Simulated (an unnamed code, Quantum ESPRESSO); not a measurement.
# 1T-HgF2, 1 layer: response to a perpendicular field, part 3 of 6

Wanted: polarisability and gap of 1T-HgF2, 1 layer against a perpendicular field.

Quantum ESPRESSO 7.5; plane-wave DFT, PBE, GBRV ultrasoft pseudopotentials; geometry and cross-check by the unnamed code with PAW datasets.

So far. Step 3 (SCF with pw.x: no field): The run needed 11 iterations to bring the estimated error under 1e-09 Ry; the largest force on any atom, held or free, is 0.02 eV/Å. Step 4 (Potential by pp.x): The vacuum is flat to 0.1 meV/Å, so its level is well defined. Inside the slab the curve depends on the local part of the pseudopotentials; only the vacuum level has a meaning of its own.

**5. Bands along a path: no field**

The density is frozen and the levels are solved along a path.

The input, f0.bands.in:

```
&control
  prefix = 'f0.bands'
  outdir = './out'
  pseudo_dir = './pseudo'
  calculation = 'bands'
  tefield = .true.
  dipfield = .true.
/
&system
  ibrav = 0
  nat = 3
  ntyp = 2
  ecutwfc = 40
  ecutrho = 200
  occupations = 'smearing'
  smearing = 'fd'
  degauss = 0.004
  edir = 3
  emaxpos = 0.97
  eopreg = 0.04
  eamp = 0.0
  nbnd = 19
/
&electrons
  conv_thr = 1e-07
  mixing_beta = 0.4
  electron_maxstep = 120
  mixing_mode = 'local-TF'
/
ATOMIC_SPECIES
  F   18.9984  f_pbe_v1.4.uspp.F.UPF
  Hg  200.5920  hg_pbe_v1.uspp.F.UPF
CELL_PARAMETERS angstrom
  3.68803176833140 -0.00000000000000 0.00000000000000
  -1.84401588416570 3.19392920133904 0.00000000000000
  0.00000000000000 0.00000000000000 19.19257585780000
ATOMIC_POSITIONS crystal
  F   0.666666666667 0.333333333333 0.447919250587
  Hg  -0.000000000000 -0.000000000000 0.499999960498
  F   0.333333333333 0.666666666667 0.552080788914
K_POINTS crystal_b
4
  0.0000000000 0.0000000000 0.0000000000 14
  0.5000000000 0.0000000000 0.0000000000 14
  0.3333333333 0.3333333333 0.0000000000 14
  0.0000000000 0.0000000000 0.0000000000 1
```

Launch:

```sh
$ cp -r out/f0.save out/f0.bands.save
$ cp out/f0.xml out/f0.bands.xml
$ OMP_NUM_THREADS=1 mpirun -n 4 pw.x -nk 4 -in f0.bands.in > f0.bands.out
```

What it wrote:

```text
[banner, memory and clock lines left out]
Program PWSCF v.7.5 starts

          URL

     Presently no symmetry can be used with electric field

     Atomic positions and unit cell read from directory:
     ./out/f0.bands.save/

     G-vector sticks info

     bravais-lattice index     =            0
     lattice parameter (alat)  =       6.9694  a.u.
     unit-cell volume          =    1525.6321 (a.u.)^3
     number of atoms/cell      =            3
     number of atomic types    =            2
     number of electrons       =        26.00
     number of Kohn-Sham states=           19
     kinetic-energy cutoff     =      40.0000  Ry
     charge density cutoff     =     200.0000  Ry
     Exchange-correlation= SLA  PW   PBE  PBE
                           (   1   4   3   4   0   0   0)

     celldm(1)=   6.969370  celldm(2)=   0.000000  celldm(3)=   0.000000
     celldm(4)=   0.000000  celldm(5)=   0.000000  celldm(6)=   0.000000

     crystal axes: (cart. coord. in units of alat)
               a(1) = (   1.000000  -0.000000   0.000000 )
               a(2) = (  -0.500000   0.866025   0.000000 )
               a(3) = (   0.000000   0.000000   5.204016 )

     reciprocal axes: (cart. coord. in units 2 pi/alat)
               b(1) = (  1.000000  0.577350 -0.000000 )
               b(2) = (  0.000000  1.154701 -0.000000 )
               b(3) = ( -0.000000 -0.000000  0.192159 )

     PseudoPot. # 1 for F  read from file:
     ./pseudo/f_pbe_v1.4.uspp.F.UPF
     Pseudo is Ultrasoft, Zval =  7.0
     Generated by new atomic code, or converted to UPF format
     Using radial grid of  799 points,  4 beta functions with:
                l(1) =   0
                l(2) =   0
                l(3) =   1
                l(4) =   1
     Q(r) pseudized with  8 coefficients,  rinner =    0.950   0.950   0.950

     PseudoPot. # 2 for Hg read from file:
     ./pseudo/hg_pbe_v1.uspp.F.UPF
     Pseudo is Ultrasoft + core correction, Zval = 12.0
     Generated by new atomic code, or converted to UPF format
     Using radial grid of  985 points,  6 beta functions with:
                l(1) =   0
                l(2) =   0
                l(3) =   1
                l(4) =   1
                l(5) =   2
                l(6) =   2
     Q(r) pseudized with  8 coefficients,  rinner =    2.000   2.000   2.000
                                                       2.000   2.000

     atomic species   valence    mass     pseudopotential
     F                 7.00    18.99840     F ( 1.00)
     Hg               12.00   200.59200     Hg( 1.00)

     No symmetry found

   Cartesian axes

     site n.     atom                  positions (alat units)
         1        F      tau(   1) = (   0.5000000   0.2886751   2.3309789  )
         2        Hg     tau(   2) = (   0.0000000   0.0000000   2.6020077  )
         3        F      tau(   3) = (  -0.0000000   0.5773503   2.8730372  )

     number of k points=    43  Fermi-Dirac smearing, width (Ry)=  0.0040
                       cart. coord. in units 2pi/alat
        k(    1) = (   0.0000000   0.0000000   0.0000000), wk =   0.0465116
        k(    2) = (   0.0357143   0.0206197   0.0000000), wk =   0.0465116
        k(    3) = (   0.0714286   0.0412393   0.0000000), wk =   0.0465116
        k(    4) = (   0.1071429   0.0618590   0.0000000), wk =   0.0465116
        k(    5) = (   0.1428571   0.0824786   0.0000000), wk =   0.0465116
        k(    6) = (   0.1785714   0.1030983   0.0000000), wk =   0.0465116
        k(    7) = (   0.2142857   0.1237179   0.0000000), wk =   0.0465116
        k(    8) = (   0.2500000   0.1443376   0.0000000), wk =   0.0465116
        k(    9) = (   0.2857143   0.1649572   0.0000000), wk =   0.0465116
        k(   10) = (   0.3214286   0.1855769   0.0000000), wk =   0.0465116
        k(   11) = (   0.3571429   0.2061965   0.0000000), wk =   0.0465116
        k(   12) = (   0.3928571   0.2268162   0.0000000), wk =   0.0465116
        k(   13) = (   0.4285714   0.2474358   0.0000000), wk =   0.0465116
        k(   14) = (   0.4642857   0.2680555   0.0000000), wk =   0.0465116
        k(   15) = (   0.5000000   0.2886751   0.0000000), wk =   0.0465116
        k(   16) = (   0.4880952   0.3092948   0.0000000), wk =   0.0465116
        k(   17) = (   0.4761905   0.3299144   0.0000000), wk =   0.0465116
        k(   18) = (   0.4642857   0.3505341   0.0000000), wk =   0.0465116
        k(   19) = (   0.4523810   0.3711537   0.0000000), wk =   0.0465116
        k(   20) = (   0.4404762   0.3917734   0.0000000), wk =   0.0465116
        k(   21) = (   0.4285714   0.4123930   0.0000000), wk =   0.0465116
        k(   22) = (   0.4166667   0.4330127   0.0000000), wk =   0.0465116
        k(   23) = (   0.4047619   0.4536324   0.0000000), wk =   0.0465116
        k(   24) = (   0.3928571   0.4742520   0.0000000), wk =   0.0465116
        k(   25) = (   0.3809524   0.4948717   0.0000000), wk =   0.0465116
        k(   26) = (   0.3690476   0.5154913   0.0000000), wk =   0.0465116
        k(   27) = (   0.3571429   0.5361110   0.0000000), wk =   0.0465116
        k(   28) = (   0.3452381   0.5567306   0.0000000), wk =   0.0465116
        k(   29) = (   0.3333333   0.5773503   0.0000000), wk =   0.0465116
        k(   30) = (   0.3095238   0.5361110   0.0000000), wk =   0.0465116
        k(   31) = (   0.2857143   0.4948717   0.0000000), wk =   0.0465116
        k(   32) = (   0.2619048   0.4536324   0.0000000), wk =   0.0465116
        k(   33) = (   0.2380952   0.4123930   0.0000000), wk =   0.0465116
        k(   34) = (   0.2142857   0.3711537   0.0000000), wk =   0.0465116
        k(   35) = (   0.1904762   0.3299144   0.0000000), wk =   0.0465116
        k(   36) = (   0.1666667   0.2886751   0.0000000), wk =   0.0465116
        k(   37) = (   0.1428571   0.2474358   0.0000000), wk =   0.0465116
        k(   38) = (   0.1190476   0.2061965   0.0000000), wk =   0.0465116
        k(   39) = (   0.0952381   0.1649572   0.0000000), wk =   0.0465116
        k(   40) = (   0.0714286   0.1237179   0.0000000), wk =   0.0465116
        k(   41) = (   0.0476190   0.0824786   0.0000000), wk =   0.0465116
        k(   42) = (   0.0238095   0.0412393   0.0000000), wk =   0.0465116
        k(   43) = (   0.0000000   0.0000000   0.0000000), wk =   0.0465116

     Dense  grid:    72991 G-vectors     FFT dimensions: (  32,  32, 180)

     Smooth grid:    51897 G-vectors     FFT dimensions: (  30,  30, 150)

     The potential is recalculated from file :
     ./out/f0.bands.save/charge-density

     negative rho (up, down):  3.022E-04 0.000E+00

     Adding external electric field

     Computed dipole along edir(3) :
[...]
k = 0.3571 0.2062 0.0000 (  6534 PWs)   bands (ev):

   -26.2879 -26.1421 -10.4310 -10.3461  -9.8056  -9.3837  -9.2370  -8.4866
    -7.8943  -7.8543  -7.1677  -6.3960  -5.8043  -1.7676   2.5468   3.2944
     4.0542   4.5575   4.7596

          k = 0.3929 0.2268 0.0000 (  6514 PWs)   bands (ev):

   -26.2660 -26.1554 -10.4812 -10.3173  -9.6799  -9.3112  -9.1722  -8.4786
    -8.0563  -8.0003  -7.2332  -6.3894  -5.8012  -1.5320   2.6800   3.2817
     4.3783   4.8981   5.0577

          k = 0.4286 0.2474 0.0000 (  6508 PWs)   bands (ev):

   -26.2460 -26.1688 -10.5251 -10.2989  -9.5681  -9.2253  -9.1024  -8.4649
    -8.2535  -8.0995  -7.2908  -6.3791  -5.7971  -1.3450   2.6574   3.4016
     4.7582   5.2056   5.4190

          k = 0.4643 0.2681 0.0000 (  6514 PWs)   bands (ev):

   -26.2292 -26.1815 -10.5542 -10.2890  -9.4952  -9.1330  -9.0454  -8.4524
    -8.4174  -8.1741  -7.3305  -6.3708  -5.7938  -1.2235   2.5897   3.5531
     5.1357   5.4116   5.8051

          k = 0.5000 0.2887 0.0000 (  6504 PWs)   bands (ev):

   -26.2210 -26.1883 -10.5643 -10.2859  -9.4710  -9.0851  -9.0226  -8.4895
    -8.4469  -8.2026  -7.3447  -6.3678  -5.7925  -1.1812   2.5603   3.6187
     5.2755   5.6752   5.7880

          k = 0.4881 0.3093 0.0000 (  6523 PWs)   bands (ev):

   -26.2209 -26.1882 -10.5596 -10.2841  -9.4717  -9.0859  -9.0310  -8.4897
    -8.4792  -8.1630  -7.3457  -6.3681  -5.7979  -1.1783   2.5717   3.6221
     5.2804   5.6808   5.7941

          k = 0.4762 0.3299 0.0000 (  6529 PWs)   bands (ev):

   -26.2206 -26.1881 -10.5457 -10.2788  -9.4738  -9.0886  -9.0544  -8.5788
    -8.4501  -8.0835  -7.3487  -6.3688  -5.8137  -1.1696   2.6055   3.6322
     5.2947   5.6976   5.8124

          k = 0.4643 0.3505 0.0000 (  6531 PWs)   bands (ev):

   -26.2201 -26.1878 -10.5225 -10.2699  -9.4776  -9.0932  -9.0885  -8.6809
    -8.4065  -7.9968  -7.3540  -6.3698  -5.8391  -1.1553   2.6613   3.6488
     5.3181   5.7255   5.8428

          k = 0.4524 0.3712 0.0000 (  6533 PWs)   bands (ev):

   -26.2194 -26.1875 -10.4905 -10.2578  -9.4834  -9.1288  -9.1001  -8.7855
    -8.3528  -7.9129  -7.3620  -6.3707  -5.8730  -1.1361   2.7379   3.6719
     5.3489   5.7643   5.8854

          k = 0.4405 0.3918 0.0000 (  6535 PWs)   bands (ev):

   -26.2184 -26.1872 -10.4500 -10.2425  -9.4920  -9.1722  -9.1105  -8.8870
    -8.2925  -7.8354  -7.3734  -6.3710  -5.9135  -1.1124   2.8341   3.7008
     5.3845   5.8134   5.9400

          k = 0.4286 0.4124 0.0000 (  6555 PWs)   bands (ev):

   -26.2172 -26.1870 -10.4015 -10.2244  -9.5042  -9.2163  -9.1289  -8.9776
    -8.2280  -7.7665  -7.3886  -6.3702  -5.9587  -1.0852   2.9483   3.7352
     5.4186   5.8717   6.0067

          k = 0.4167 0.4330 0.0000 (  6543 PWs)   bands (ev):

   -26.2158 -26.1869 -10.3458 -10.2038  -9.5209  -9.2596  -9.1679  -9.0422
    -8.1609  -7.7075  -7.4084  -6.3675  -6.0065  -1.0553   3.0787   3.7742
     5.4368   5.9355   6.0853

          k = 0.4048 0.4536 0.0000 (  6539 PWs)   bands (ev):

   -26.2141 -26.1870 -10.2842 -10.1811  -9.5432  -9.3009  -9.2321  -9.0730
    -8.0927  -7.6596  -7.4332  -6.3626  -6.0547  -1.0241   3.2235   3.8169
     5.4093   5.9917   6.1752

          k = 0.3929 0.4743 0.0000 (  6541 PWs)   bands (ev):

   -26.2121 -26.1875 -10.2184 -10.1568  -9.5717  -9.3396  -9.3024  -9.0864
    -8.0243  -7.6232  -7.4631  -6.3548  -6.1014  -0.9929   3.3805   3.8618
     5.3042   6.0265   6.1941

          k = 0.3810 0.4949 0.0000 (  6533 PWs)   bands (ev):

   -26.2098 -26.1883 -10.1518 -10.1316  -9.6052  -9.3752  -9.3660  -9.0930
    -7.9571  -7.5985  -7.4976  -6.3440  -6.1449  -0.9631   3.5477   3.9071
     5.1308   6.0814   6.2786

          k = 0.3690 0.5155 0.0000 (  6531 PWs)   bands (ev):

   -26.2072 -26.1896 -10.1060 -10.0901  -9.6382  -9.4191  -9.4076  -9.0963
    -7.8924  -7.5852  -7.5353  -6.3300  -6.1841  -0.9366   3.7221   3.9511
     4.9243   6.1722   6.3868

          k = 0.3571 0.5361 0.0000 (  6533 PWs)   bands (ev):

   -26.2043 -26.1916 -10.0808 -10.0434  -9.6602  -9.4609  -9.4367  -9.0978
    -7.8330  -7.5823  -7.5724  -6.3132  -6.2184  -0.9152   3.8947   3.9973
     4.7092   6.2894   6.5063

          k = 0.3452 0.5567 0.0000 (  6539 PWs)   bands (ev):

   -26.2011 -26.1942 -10.0566 -10.0240  -9.6621  -9.4881  -9.4628  -9.0982
    -7.7863  -7.6006  -7.5885  -6.2937  -6.2477  -0.9009   3.9890   4.1157
     4.4987   6.4258   6.6265

          k = 0.3333 0.5774 0.0000 (  6525 PWs)   bands (ev):

   -26.1975 -26.1975 -10.0340 -10.0340  -9.6559  -9.4865  -9.4865  -9.0981
    -7.7677  -7.6023  -7.6022  -6.2722  -6.2722  -0.8956   4.0042   4.3002
     4.3002   6.5718   6.5718

          k = 0.3095 0.5361 0.0000 (  6539 PWs)   bands (ev):

   -26.2067 -26.1893 -10.0987  -9.9957  -9.6960  -9.5307  -9.3661  -9.0997
    -7.8084  -7.6439  -7.5236  -6.3098  -6.2250  -0.9205   3.9481   3.9575
     4.6891   6.2338   6.2709

          k = 0.2857 0.4949 0.0000 (  6545 PWs)   bands (ev):

   -26.2197 -26.1797 -10.1697  -9.9693  -9.7723  -9.5768  -9.1827  -9.1079
    -7.8527  -7.6882  -7.4207  -6.3368  -6.1747  -1.0042   3.7061   3.7718
     5.0836   5.6592   5.9457

          k = 0.2619 0.4536 0.0000 (  6551 PWs)   bands (ev):

   -26.2364 -26.1688 -10.2258  -9.9610  -9.8542  -9.6260  -9.1291  -8.9988
    -7.8601  -7.7139  -7.3222  -6.3582  -6.1234  -1.1549   3.4932   3.5554
     5.1232   5.4576   5.5866

          k = 0.2381 0.4124 0.0000 (  6543 PWs)   bands (ev):

   -26.2568 -26.1568 -10.2672  -9.9861  -9.9304  -9.6622  -9.1664  -8.8407
    -7.8266  -7.7012  -7.2324  -6.3751  -6.0714  -1.3712   3.1555   3.4949
     4.6430   5.1281   5.3356

          k = 0.2143 0.3712 0.0000 (  6547 PWs)   bands (ev):

   -26.2802 -26.1440 -10.3051 -10.0578  -9.9888  -9.6639  -9.2188  -8.7185
    -7.7639  -7.6416  -7.1523  -6.3843  -6.0185  -1.6431   2.7969   3.4776
     4.2405   4.7061   4.9680

          k = 0.1905 0.3299 0.0000 (  6543 PWs)   bands (ev):

   -26.3061 -26.1306 -10.3547 -10.1643 -10.0198  -9.6323  -9.2778  -8.6263
    -7.6907  -7.5458  -7.0853  -6.3761  -5.9642  -1.9547   2.4410   3.3914
     3.9564   4.3070   4.7428

          k = 0.1667 0.2887 0.0000 (  6523 PWs)   bands (ev):

   -26.3332 -26.1171 -10.4208 -10.2843 -10.0298  -9.5796  -9.3274  -8.5481
    -7.6246  -7.4376  -7.0396  -6.3353  -5.9083  -2.2889   2.1017   3.1701
     3.7520   3.9429   4.7420

          k = 0.1429 0.2474 0.0000 (  6509 PWs)   bands (ev):

   -26.3604 -26.1040 -10.4960 -10.4033 -10.0397  -9.5146  -9.3507  -8.4675
    -7.5765  -7.3404  -7.0244  -6.2512  -5.8515  -2.6283   1.7873   2.9061
     3.5372   3.6195   4.9110

          k = 0.1190 0.2062 0.0000 (  6501 PWs)   bands (ev):

   -26.3863 -26.0918 -10.5717 -10.5126 -10.0648  -9.4435  -9.3410  -8.3714
    -7.5486  -7.2716  -7.0385  -6.1291  -5.7957  -2.9563   1.5039   2.6609
     3.3254   3.3406   4.9023

          k = 0.0952 0.1650 0.0000 (  6489 PWs)   bands (ev):

   -26.4097 -26.0809 -10.6416 -10.6070 -10.1036  -9.3722  -9.3078  -8.2514
    -7.5373  -7.2427  -7.0711  -5.9886  -5.7438  -3.2561   1.2574   2.4531
     3.1089   3.1397   4.6710

          k = 0.0714 0.1237 0.0000 (  6465 PWs)   bands (ev):

   -26.4294 -26.0719 -10.7008 -10.6829 -10.1460  -9.3068  -9.2682  -8.1050
    -7.5370  -7.2599  -7.1100  -5.8517  -5.6993  -3.5112   1.0542   2.2887
     2.9263   2.9904   4.4876

          k = 0.0476 0.0825 0.0000 (  6459 PWs)   bands (ev):

   -26.4442 -26.0652 -10.7458 -10.7384 -10.1821  -9.2536  -9.2348  -7.9377
    -7.5420  -7.3252  -7.1451  -5.7382  -5.6654  -3.7062   0.9015   2.1703
     2.7947   2.8819   4.3548

          k = 0.0238 0.0412 0.0000 (  6451 PWs)   bands (ev):

   -26.4534 -26.0610 -10.7739 -10.7722 -10.2059  -9.2187  -9.2136  -7.7622
    -7.5474  -7.4345  -7.1692  -5.6634  -5.6443  -3.8285   0.8063   2.0989
     2.7152   2.8162   4.2745

          k = 0.0000 0.0000 0.0000 (  6367 PWs)   bands (ev):

   -26.4565 -26.0596 -10.7834 -10.7834 -10.2141  -9.2065  -9.2065  -7.6241
    -7.5495  -7.5495  -7.1777  -5.6371  -5.6371  -3.8701   0.7739   2.0750
     2.6886   2.7942   4.2476

     XML data file, pseudopotentials, collected wavefunctions

[key lines of the parts left out:]
Dipole field          0.0000 Ry au,
```

Band numbers count within the set of bands kept for display. Electronic bands along the path, in eV, zero at the highest filled level of the SCF mesh; v1 is the highest filled band, c1 the lowest empty one:

```
  point     v4     v3     v2     v1    c1    c2
      Γ  -1.91  -1.54   0.00   0.00  1.77  6.41
halfway  -1.74  -1.40  -0.65  -0.15  3.03  7.43
      M  -2.57  -1.71  -0.73  -0.16  4.46  8.20
halfway  -2.07  -1.77  -0.73  -0.37  4.58  8.72
      K  -1.97  -1.97  -0.64  -0.64  4.74  9.64
halfway  -1.80  -1.40  -0.70  -0.27  3.35  7.74
      Γ  -1.91  -1.54   0.00   0.00  1.77  6.41
```

Along this path the valence top lies at Γ and the conduction bottom at Γ.

**6. Ground state: field 0.1 V/Å**

eamp is the field in Hartree atomic units (1 a.u. = 51.42 V/Å). With dipfield on, it is the field in the vacuum beside an isolated sheet. The run starts from the density of the one before.

The input, f1.in:

```
&control
  prefix = 'f1'
  outdir = './out'
  pseudo_dir = './pseudo'
  calculation = 'scf'
  tprnfor = .true.
  tefield = .true.
  dipfield = .true.
/
&system
  ibrav = 0
  nat = 3
  ntyp = 2
  ecutwfc = 40
  ecutrho = 200
  occupations = 'smearing'
  smearing = 'fd'
  degauss = 0.004
  edir = 3
  emaxpos = 0.97
  eopreg = 0.04
  eamp = 0.00194469
/
&electrons
  conv_thr = 1e-09
  mixing_beta = 0.4
  electron_maxstep = 120
  mixing_mode = 'plain'
  startingpot = 'file'
/
ATOMIC_SPECIES
  F   18.9984  f_pbe_v1.4.uspp.F.UPF
  Hg  200.5920  hg_pbe_v1.uspp.F.UPF
CELL_PARAMETERS angstrom
  3.68803176833140 -0.00000000000000 0.00000000000000
  -1.84401588416570 3.19392920133904 0.00000000000000
  0.00000000000000 0.00000000000000 19.19257585780000
ATOMIC_POSITIONS crystal
  F   0.666666666667 0.333333333333 0.447919250587
  Hg  -0.000000000000 -0.000000000000 0.499999960498
  F   0.333333333333 0.666666666667 0.552080788914
K_POINTS automatic
  12 12 1 0 0 0
```

Launch:

```sh
$ cp -r out/f0.save out/f1.save
$ OMP_NUM_THREADS=1 mpirun -n 4 pw.x -nk 4 -in f1.in > f1.out
```

What it wrote:

```text
[banner, memory and clock lines left out]
Program PWSCF v.7.5 starts
[...]
number of electrons       =        26.00
     number of Kohn-Sham states=           17
     kinetic-energy cutoff     =      40.0000  Ry
     charge density cutoff     =     200.0000  Ry
[...]
number of k points=    74  Fermi-Dirac smearing, width (Ry)=  0.0040
[...]
Dense  grid:    72991 G-vectors     FFT dimensions: (  32,  32, 180)
[...]
The initial density is read from file :
[...]
negative rho (up, down):  3.022E-04 0.000E+00
[...]
Starting wfcs are   17 randomized atomic wfcs
[...]
negative rho (up, down):  3.020E-04 0.000E+00
[...]
estimated scf accuracy    <       0.00061539 Ry
[...]
negative rho (up, down):  3.020E-04 0.000E+00
[...]
estimated scf accuracy    <       0.00055627 Ry
[...]
negative rho (up, down):  3.021E-04 0.000E+00
[...]
estimated scf accuracy    <       0.00000178 Ry
[...]
negative rho (up, down):  3.021E-04 0.000E+00
[...]
estimated scf accuracy    <       0.00000019 Ry
[...]
negative rho (up, down):  3.021E-04 0.000E+00
[...]
estimated scf accuracy    <       0.00000002 Ry
[...]
negative rho (up, down):  3.021E-04 0.000E+00
[...]
estimated scf accuracy    <          2.0E-09 Ry
[...]
negative rho (up, down):  3.021E-04 0.000E+00
[...]
Computed dipole along edir(3) :
        Dipole                0.0306 Ry au,          0.0778 Debye
        Dipole field          0.0003 Ry au,
        E field amplitude [Ha a.u.]:  1.9447E-03
        Potential amp.        0.1179 Ry
        Total length         34.8180 bohr
[...]
the Fermi energy is    -4.6772 ev
!    total energy              =    -204.98825344 Ry
     estimated scf accuracy    <          2.8E-10 Ry
     smearing contrib. (-TS)   =      -0.00000000 Ry
     internal energy E=F+TS    =    -204.98825344 Ry
[...]
one-electron contribution =    -932.04834364 Ry
     hartree contribution      =     477.33972302 Ry
     xc contribution           =     -57.71147441 Ry
     ewald contribution        =     307.43195297 Ry
     electric field correction =      -0.00011138 Ry
     convergence has been achieved in   7 iterations
     negative rho (up, down):  3.021E-04 0.000E+00
[...]
Total force =     0.003160     Total SCF correction =     0.000069
[...]
```

Read from the output:

```
free energy                          : -2789.0073 eV
Fermi energy                         : -4.677 eV
dipole along the normal              : 0.01620 e·Å
valence top, on the run's zero       : -5.620 eV
conduction bottom, on the run's zero : -3.854 eV
```

The dipole goes from 0.0000 to 0.0162 e Å, 0.1620 e Å per V/Å.

**7. Electrostatic potential**

The input, f1.pot.in:

```
&inputpp
  prefix = 'f1'
  outdir = './out'
  filplot = 'f1.pot.dat'
  plot_num = 11
/
```

Launch:

```sh
$ OMP_NUM_THREADS=1 mpirun -n 4 pp.x -in f1.pot.in > f1.pot.out
```

This step gave:

- slope of the potential above: 0.1000 eV/Å
- upper vacuum line continued to the top atoms, over the valence top: 8.122 eV
- slope of the potential below: 0.09999 eV/Å
- lower vacuum line continued to the bottom atoms, over the valence top: 8.171 eV

The slope in the vacuum is 0.100 eV/Å for an applied 0.10 V/Å, as it should be.

[end of part 3 of 6]

[Logs are printed without paths, hosts, clocks, repeated set-up lines and the standing remarks that a program may print on its own settings, such as how far it seeks lower states.]

[Hosts, paths, dates, database ids (printed as entryN), source tags and the programs' standing remarks are cut or masked in the printed files.]

[Maps of the electrostatic potential energy from the unnamed code leave out the sawtooth potential of an applied field or a dipole correction, so their vacuum need not be flat; planar profiles and work functions include it.]
